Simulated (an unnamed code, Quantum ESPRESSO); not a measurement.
# Al2O2, 1 layer in a field-effect set-up, part 3 of 7

How rigid are the bands of Al2O2, 1 layer under field-effect doping?

Quantum ESPRESSO 7.5; plane-wave DFT, PBE, GBRV ultrasoft pseudopotentials; geometry by the unnamed code with PAW datasets.

So far. Step 3 (Self-consistent run: neutral sheet, no gate): The run needed 20 iterations to bring the estimated error under 1e-07 Ry.

### 6. Bands along a path: neutral sheet, no gate

A bands run reads the converged density and follows the path given under K_POINTS.

g0.bands.in reads:

```
&control
  prefix = 'g0.bands'
  outdir = './out'
  pseudo_dir = './pseudo'
  calculation = 'bands'
  tefield = .true.
  dipfield = .true.
/
&system
  ibrav = 0
  nat = 4
  ntyp = 2
  ecutwfc = 40
  ecutrho = 200
  occupations = 'smearing'
  smearing = 'fd'
  degauss = 0.004
  edir = 3
  emaxpos = 0.210468
  eopreg = 0.01
  eamp = 0.0
  nbnd = 15
/
&electrons
  conv_thr = 1e-07
  mixing_beta = 0.4
  electron_maxstep = 120
  mixing_mode = 'local-TF'
/
ATOMIC_SPECIES
  O   15.9990  o_pbe_v1.2.uspp.F.UPF
  Al  26.9815  al_pbe_v1.uspp.F.UPF
CELL_PARAMETERS angstrom
  2.96592489609764 0.00000000000000 0.00000000000000
  -1.48296244804882 2.56856630573727 0.00000000000000
  0.00000000000000 0.00000000000000 26.07114263470000
ATOMIC_POSITIONS crystal
  O   0.333333333333 0.666666666667 0.424304947849
  Al  -0.000000000000 -0.000000000000 0.449719284111
  Al  0.000000000000 -0.000000000000 0.550280710080
  O   0.333333333333 0.666666666667 0.575695057960
K_POINTS crystal_b
4
  0.0000000000 0.0000000000 0.0000000000 14
  0.5000000000 0.0000000000 0.0000000000 14
  0.3333333333 0.3333333333 0.0000000000 14
  0.0000000000 0.0000000000 0.0000000000 1
```

Run with:

```bash
> cp -r out/g0.save out/g0.bands.save
> cp out/g0.xml out/g0.bands.xml
> OMP_NUM_THREADS=1 mpirun -n 2 pw.x -nk 2 -in g0.bands.in > g0.bands.out
```

What it wrote:

```text
[banner, memory and clock lines left out]
Program PWSCF v.7.5 starts

          URL

     Presently no symmetry can be used with electric field

     Atomic positions and unit cell read from directory:
     ./out/g0.bands.save/

     G-vector sticks info

     bravais-lattice index     =            0
     lattice parameter (alat)  =       5.6048  a.u.
     unit-cell volume          =    1340.3172 (a.u.)^3
     number of atoms/cell      =            4
     number of atomic types    =            2
     number of electrons       =        18.00
     number of Kohn-Sham states=           15
     kinetic-energy cutoff     =      40.0000  Ry
     charge density cutoff     =     200.0000  Ry
     Exchange-correlation= SLA  PW   PBE  PBE
                           (   1   4   3   4   0   0   0)

     celldm(1)=   5.604786  celldm(2)=   0.000000  celldm(3)=   0.000000
     celldm(4)=   0.000000  celldm(5)=   0.000000  celldm(6)=   0.000000

     crystal axes: (cart. coord. in units of alat)
               a(1) = (   1.000000   0.000000   0.000000 )
               a(2) = (  -0.500000   0.866025   0.000000 )
               a(3) = (   0.000000   0.000000   8.790223 )

     reciprocal axes: (cart. coord. in units 2 pi/alat)
               b(1) = (  1.000000  0.577350 -0.000000 )
               b(2) = (  0.000000  1.154701  0.000000 )
               b(3) = (  0.000000 -0.000000  0.113763 )

     PseudoPot. # 1 for O  read from file:
     ./pseudo/o_pbe_v1.2.uspp.F.UPF
     Pseudo is Ultrasoft + core correction, Zval =  6.0
     Generated by new atomic code, or converted to UPF format
     Using radial grid of  737 points,  5 beta functions with:
                l(1) =   0
                l(2) =   0
                l(3) =   1
                l(4) =   1
                l(5) =   2
     Q(r) pseudized with  8 coefficients,  rinner =    0.900   0.900   0.900
                                                       0.900   0.900

     PseudoPot. # 2 for Al read from file:
     ./pseudo/al_pbe_v1.uspp.F.UPF
     Pseudo is Ultrasoft + core correction, Zval =  3.0
     Generated by new atomic code, or converted to UPF format
     Using radial grid of  893 points,  3 beta functions with:
                l(1) =   0
                l(2) =   1
                l(3) =   2
     Q(r) pseudized with  8 coefficients,  rinner =    0.900   0.900   0.900
                                                       0.900   0.900

     atomic species   valence    mass     pseudopotential
     O                 6.00    15.99900     O ( 1.00)
     Al                3.00    26.98150     Al( 1.00)

     No symmetry found

   Cartesian axes

     site n.     atom                  positions (alat units)
         1        O      tau(   1) = (  -0.0000000   0.5773503   3.7297353  )
         2        Al     tau(   2) = (   0.0000000   0.0000000   3.9531330  )
         3        Al     tau(   3) = (   0.0000000   0.0000000   4.8370904  )
         4        O      tau(   4) = (  -0.0000000   0.5773503   5.0604882  )

     number of k points=    43  Fermi-Dirac smearing, width (Ry)=  0.0040
                       cart. coord. in units 2pi/alat
        k(    1) = (   0.0000000   0.0000000   0.0000000), wk =   0.0465116
        k(    2) = (   0.0357143   0.0206197   0.0000000), wk =   0.0465116
        k(    3) = (   0.0714286   0.0412393   0.0000000), wk =   0.0465116
        k(    4) = (   0.1071429   0.0618590   0.0000000), wk =   0.0465116
        k(    5) = (   0.1428571   0.0824786   0.0000000), wk =   0.0465116
        k(    6) = (   0.1785714   0.1030983   0.0000000), wk =   0.0465116
        k(    7) = (   0.2142857   0.1237179   0.0000000), wk =   0.0465116
        k(    8) = (   0.2500000   0.1443376   0.0000000), wk =   0.0465116
        k(    9) = (   0.2857143   0.1649572   0.0000000), wk =   0.0465116
        k(   10) = (   0.3214286   0.1855769   0.0000000), wk =   0.0465116
        k(   11) = (   0.3571429   0.2061965   0.0000000), wk =   0.0465116
        k(   12) = (   0.3928571   0.2268162   0.0000000), wk =   0.0465116
        k(   13) = (   0.4285714   0.2474358   0.0000000), wk =   0.0465116
        k(   14) = (   0.4642857   0.2680555   0.0000000), wk =   0.0465116
        k(   15) = (   0.5000000   0.2886751   0.0000000), wk =   0.0465116
        k(   16) = (   0.4880952   0.3092948   0.0000000), wk =   0.0465116
        k(   17) = (   0.4761905   0.3299144   0.0000000), wk =   0.0465116
        k(   18) = (   0.4642857   0.3505341   0.0000000), wk =   0.0465116
        k(   19) = (   0.4523810   0.3711537   0.0000000), wk =   0.0465116
        k(   20) = (   0.4404762   0.3917734   0.0000000), wk =   0.0465116
        k(   21) = (   0.4285714   0.4123930   0.0000000), wk =   0.0465116
        k(   22) = (   0.4166667   0.4330127   0.0000000), wk =   0.0465116
        k(   23) = (   0.4047619   0.4536324   0.0000000), wk =   0.0465116
        k(   24) = (   0.3928571   0.4742520   0.0000000), wk =   0.0465116
        k(   25) = (   0.3809524   0.4948717   0.0000000), wk =   0.0465116
        k(   26) = (   0.3690476   0.5154913   0.0000000), wk =   0.0465116
        k(   27) = (   0.3571429   0.5361110   0.0000000), wk =   0.0465116
        k(   28) = (   0.3452381   0.5567306   0.0000000), wk =   0.0465116
        k(   29) = (   0.3333333   0.5773503   0.0000000), wk =   0.0465116
        k(   30) = (   0.3095238   0.5361110   0.0000000), wk =   0.0465116
        k(   31) = (   0.2857143   0.4948717   0.0000000), wk =   0.0465116
        k(   32) = (   0.2619048   0.4536324   0.0000000), wk =   0.0465116
        k(   33) = (   0.2380952   0.4123930   0.0000000), wk =   0.0465116
        k(   34) = (   0.2142857   0.3711537   0.0000000), wk =   0.0465116
        k(   35) = (   0.1904762   0.3299144   0.0000000), wk =   0.0465116
        k(   36) = (   0.1666667   0.2886751   0.0000000), wk =   0.0465116
        k(   37) = (   0.1428571   0.2474358   0.0000000), wk =   0.0465116
        k(   38) = (   0.1190476   0.2061965   0.0000000), wk =   0.0465116
        k(   39) = (   0.0952381   0.1649572   0.0000000), wk =   0.0465116
        k(   40) = (   0.0714286   0.1237179   0.0000000), wk =   0.0465116
        k(   41) = (   0.0476190   0.0824786   0.0000000), wk =   0.0465116
        k(   42) = (   0.0238095   0.0412393   0.0000000), wk =   0.0465116
        k(   43) = (   0.0000000   0.0000000   0.0000000), wk =   0.0465116

     Dense  grid:    64217 G-vectors     FFT dimensions: (  25,  25, 225)

     Smooth grid:    45895 G-vectors     FFT dimensions: (  24,  24, 200)

     The potential is recalculated from file :
     ./out/g0.bands.save/charge-density

     negative rho (up, down):  4.717E-04 0.000E+00

[...]
-4.1161   0.2452   2.1695   2.8300   2.8657   3.4937   3.6259

          k = 0.1429 0.0825 0.0000 (  5742 PWs)   bands (ev):

   -22.3953 -22.3350  -9.2531  -7.3947  -7.2923  -7.1186  -6.6332  -6.6092
    -3.9795   0.5886   2.3756   3.0106   3.0740   3.7163   3.7962

          k = 0.1786 0.1031 0.0000 (  5752 PWs)   bands (ev):

   -22.3136 -22.2563  -9.1574  -7.7333  -7.5811  -7.0540  -6.7018  -6.6760
    -3.8393   0.9663   2.6000   3.2321   3.3331   3.9519   4.0090

          k = 0.2143 0.1237 0.0000 (  5732 PWs)   bands (ev):

   -22.2203 -22.1664  -9.1071  -8.1134  -7.8027  -6.9472  -6.7768  -6.7490
    -3.7003   1.3509   2.7712   3.4830   3.6179   4.0241   4.2628

          k = 0.2500 0.1443 0.0000 (  5756 PWs)   bands (ev):

   -22.1193 -22.0692  -9.1638  -8.4932  -7.8837  -6.8540  -6.8260  -6.8243
    -3.5643   1.7159   2.6394   3.7481   3.7735   4.1245   4.5597

          k = 0.2857 0.1650 0.0000 (  5746 PWs)   bands (ev):

   -22.0153 -21.9692  -9.3377  -8.8547  -7.8074  -6.9297  -6.8981  -6.6991
    -3.4317   2.0332   2.1061   4.0041   4.0128   4.5176   4.9036

          k = 0.3214 0.1856 0.0000 (  5718 PWs)   bands (ev):

   -21.9135 -21.8714  -9.5683  -9.1842  -7.6319  -7.0001  -6.9668  -6.5736
    -3.3022   1.4551   2.2770   4.2698   4.3641   4.9901   5.2861

          k = 0.3571 0.2062 0.0000 (  5712 PWs)   bands (ev):

   -21.8195 -21.7811  -9.8003  -9.4705  -7.4156  -7.0621  -7.0274  -6.4569
    -3.1755   0.8180   2.4343   4.5099   4.7573   5.4925   5.6643

          k = 0.3929 0.2268 0.0000 (  5724 PWs)   bands (ev):

   -21.7389 -21.7038 -10.0025  -9.7040  -7.1985  -7.1132  -7.0772  -6.3563
    -3.0521   0.2464   2.5150   4.7085   5.0672   5.7642   5.9852

          k = 0.4286 0.2474 0.0000 (  5718 PWs)   bands (ev):

   -21.6769 -21.6443 -10.1573  -9.8769  -7.1511  -7.1143  -7.0127  -6.2786
    -2.9376  -0.2197   2.5450   4.8432   5.1554   6.0813   6.2741

          k = 0.4643 0.2681 0.0000 (  5720 PWs)   bands (ev):

   -21.6378 -21.6069 -10.2541  -9.9832  -7.1744  -7.1371  -6.8866  -6.2295
    -2.8485  -0.5345   2.5509   4.9153   5.1376   6.4829   6.5123

          k = 0.5000 0.2887 0.0000 (  5720 PWs)   bands (ev):

   -21.6245 -21.5941 -10.2869 -10.0191  -7.1823  -7.1448  -6.8419  -6.2127
    -2.8133  -0.6478   2.5509   4.9374   5.1241   6.6090   6.6949

          k = 0.4881 0.3093 0.0000 (  5728 PWs)   bands (ev):

   -21.6232 -21.5928 -10.2809 -10.0135  -7.2035  -7.1622  -6.8365  -6.2111
    -2.8069  -0.6389   2.5687   4.9494   5.1285   6.5852   6.6099

          k = 0.4762 0.3299 0.0000 (  5728 PWs)   bands (ev):

   -21.6193 -21.5891 -10.2629  -9.9967  -7.2643  -7.2136  -6.8221  -6.2065
    -2.7876  -0.6129   2.6209   4.9855   5.1315   6.3156   6.6122

          k = 0.4643 0.3505 0.0000 (  5742 PWs)   bands (ev):

   -21.6130 -21.5830 -10.2330  -9.9688  -7.3594  -7.2967  -6.8017  -6.1989
    -2.7558  -0.5725   2.7041   5.0454   5.0916   6.0320   6.6156

          k = 0.4524 0.3712 0.0000 (  5738 PWs)   bands (ev):

   -21.6045 -21.5748 -10.1913  -9.9300  -7.4833  -7.4077  -6.7770  -6.1888
    -2.7116  -0.5215   2.8132   4.9270   5.1286   5.8681   6.6192

          k = 0.4405 0.3918 0.0000 (  5728 PWs)   bands (ev):

   -21.5941 -21.5648 -10.1380  -9.8805  -7.6306  -7.5421  -6.7489  -6.1764
    -2.6555  -0.4647   2.9417   4.6205   5.2342   5.8620   6.6221

          k = 0.4286 0.4124 0.0000 (  5720 PWs)   bands (ev):

   -21.5823 -21.5533 -10.0735  -9.8205  -7.7962  -7.6950  -6.7181  -6.1623
    -2.5882  -0.4078   3.0825   4.2500   5.3598   5.9446   6.6230

          k = 0.4167 0.4330 0.0000 (  5716 PWs)   bands (ev):

   -21.5694 -21.5408  -9.9980  -9.7503  -7.9747  -7.8611  -6.6852  -6.1470
    -2.5107  -0.3567   3.2282   3.8722   5.5019   6.0630   6.6205

          k = 0.4048 0.4536 0.0000 (  5708 PWs)   bands (ev):

   -21.5560 -21.5279  -9.9121  -9.6704  -8.1610  -8.0355  -6.6512  -6.1311
    -2.4245  -0.3177   3.3717   3.5149   5.6543   6.1905   6.6137

          k = 0.3929 0.4743 0.0000 (  5698 PWs)   bands (ev):

   -21.5428 -21.5152  -9.8161  -9.5812  -8.3503  -8.2134  -6.6174  -6.1154
    -2.3317  -0.2967   3.1953   3.5064   5.8080   6.3119   6.6031

          k = 0.3810 0.4949 0.0000 (  5686 PWs)   bands (ev):

   -21.5304 -21.5032  -9.7107  -9.4832  -8.5383  -8.3904  -6.5852  -6.1006
    -2.2359  -0.2981   2.9262   3.6264   5.9503   6.4175   6.5920

          k = 0.3690 0.5155 0.0000 (  5690 PWs)   bands (ev):

   -21.5195 -21.4927  -9.5966  -9.3770  -8.7208  -8.5624  -6.5565  -6.0876
    -2.1424  -0.3227   2.7169   3.7259   6.0654   6.5024   6.5877

          k = 0.3571 0.5361 0.0000 (  5704 PWs)   bands (ev):

   -21.5109 -21.4844  -9.4746  -9.2634  -8.8942  -8.7258  -6.5332  -6.0772
    -2.0595  -0.3637   2.5719   3.8003   6.1392   6.5645   6.5983

          k = 0.3452 0.5567 0.0000 (  5702 PWs)   bands (ev):

   -21.5052 -21.4789  -9.3466  -9.1432  -9.0543  -8.8772  -6.5176  -6.0704
    -1.9992  -0.4054   2.4898   3.8457   6.1717   6.6028   6.6200

          k = 0.3333 0.5774 0.0000 (  5694 PWs)   bands (ev):

   -21.5031 -21.4769  -9.2401  -9.1719  -9.0316  -8.9996  -6.5118  -6.0679
    -1.9762  -0.4246   2.4644   3.8608   6.1785   6.6160   6.6327

          k = 0.3095 0.5361 0.0000 (  5686 PWs)   bands (ev):

   -21.5125 -21.4859  -9.4510  -9.2385  -8.9148  -8.7471  -6.5392  -6.0793
    -2.0742  -0.3200   2.5478   3.8065   6.1704   6.5422   6.5544

          k = 0.2857 0.4949 0.0000 (  5712 PWs)   bands (ev):

   -21.5431 -21.5154  -9.6122  -9.3789  -8.6128  -8.4664  -6.6305  -6.1166
    -2.3109  -0.0164   2.7568   3.6697   6.1014   6.2968   6.3428

          k = 0.2619 0.4536 0.0000 (  5712 PWs)   bands (ev):

   -21.5970 -21.5672  -9.6863  -9.4287  -8.3051  -8.1808  -6.7914  -6.1826
    -2.5793   0.4217   3.0466   3.4865   5.6979   5.9867   6.2503

          k = 0.2381 0.4124 0.0000 (  5696 PWs)   bands (ev):

   -21.6740 -21.6411  -9.6722  -9.3843  -8.0023  -7.8992  -7.0128  -6.2771
    -2.8238   0.9484   3.2694   3.3808   5.2035   5.5696   6.2563

          k = 0.2143 0.3712 0.0000 (  5712 PWs)   bands (ev):

   -21.7710 -21.7342  -9.5773  -9.2475  -7.7140  -7.6304  -7.2708  -6.3964
    -3.0343   1.5412   3.0019   3.6904   4.7485   5.2119   5.7639

          k = 0.1905 0.3299 0.0000 (  5724 PWs)   bands (ev):

   -21.8830 -21.8419  -9.4201  -9.0246  -7.5362  -7.4424  -7.3822  -6.5340
    -3.2195   2.1845   2.6600   3.7973   4.3675   5.0050   5.2485

          k = 0.1667 0.2887 0.0000 (  5741 PWs)   bands (ev):

   -22.0035 -21.9578  -9.2394  -8.7268  -7.7427  -7.2099  -7.1611  -6.6809
    -3.3911   2.2437   2.8422   3.6239   4.0419   4.5094   4.9547

          k = 0.1429 0.2474 0.0000 (  5771 PWs)   bands (ev):

   -22.1255 -22.0751  -9.1080  -8.3693  -7.8270  -7.0078  -6.9748  -6.8244
    -3.5576   1.7799   3.1204   3.6988   3.7315   4.0397   4.5415

          k = 0.1190 0.2062 0.0000 (  5757 PWs)   bands (ev):

   -22.2419 -22.1871  -9.0995  -7.9731  -7.7170  -6.9762  -6.8412  -6.8034
    -3.7235   1.3000   2.8380   3.4257   3.5768   4.1196   4.2027

          k = 0.0952 0.1650 0.0000 (  5769 PWs)   bands (ev):

   -22.3462 -22.2877  -9.1896  -7.5707  -7.4505  -7.0867  -6.7099  -6.6814
    -3.8895   0.8311   2.5324   3.1439   3.2325   3.8822   3.9233

          k = 0.0714 0.1237 0.0000 (  5751 PWs)   bands (ev):

   -22.4331 -22.3714  -9.3064  -7.2967  -7.1223  -7.0668  -6.6120  -6.5878
    -4.0527   0.4008   2.2638   2.9083   2.9561   3.5938   3.6995

          k = 0.0476 0.0825 0.0000 (  5765 PWs)   bands (ev):

   -22.4983 -22.4343  -9.4071  -7.3204  -6.8096  -6.7813  -6.5448  -6.5230
    -4.2031   0.0438   2.0513   2.7330   2.7547   3.3700   3.5348

          k = 0.0238 0.0412 0.0000 (  5765 PWs)   bands (ev):

   -22.5386 -22.4732  -9.4727  -7.3614  -6.5792  -6.5551  -6.5056  -6.4851
    -4.3177  -0.1975   1.9127   2.6254   2.6321   3.2310   3.4339

          k = 0.0000 0.0000 0.0000 (  5775 PWs)   bands (ev):

   -22.5522 -22.4864  -9.4953  -7.3764  -6.4928  -6.4928  -6.4726  -6.4726
    -4.3623  -0.2837   1.8642   2.5892   2.5910   3.1840   3.3999

     XML data file, pseudopotentials, collected wavefunctions

[key lines of the parts left out:]
Dipole field         -0.0000 Ry au,
```

Read from the output:

```
valence top, on the run's zero       : -1.976 eV
conduction bottom, on the run's zero : -0.6478 eV
```

Band numbers count within the set of bands kept for display. The electronic bands at the labelled points (eV, zero at the highest filled level of the SCF mesh; v1 is the highest filled band, c1 the lowest empty one):

```csv
point,v4,v3,v2,v1,c1,c2,c3,c4
Γ,-4.52,-4.50,-4.50,-2.39,1.69,3.84,4.56,4.57
halfway,-4.88,-4.85,-4.85,-1.59,3.69,4.61,5.72,5.75
M,-5.17,-4.87,-4.24,-0.84,1.33,4.53,6.91,7.10
halfway,-5.89,-4.71,-4.17,-0.54,1.62,5.20,5.85,7.48
K,-7.03,-4.54,-4.09,0.00,1.55,4.44,5.84,8.15
halfway,-5.24,-5.19,-4.71,-1.42,4.22,4.82,5.60,6.02
Γ,-4.52,-4.50,-4.50,-2.39,1.69,3.84,4.56,4.57
```

Along this path the valence top lies at K and the conduction bottom at M.

(Continued in part 4 of 7.)

[Logs are printed without paths, hosts, clocks, repeated set-up lines and the standing remarks that a program may print on its own settings, such as how far it seeks lower states.]

[Hosts, paths, dates, database ids (printed as entryN), source tags and the programs' standing remarks are cut or masked in the printed files.]

[Maps of the electrostatic potential energy from the unnamed code leave out the sawtooth potential of an applied field or a dipole correction, so their vacuum need not be flat; planar profiles and work functions include it.]
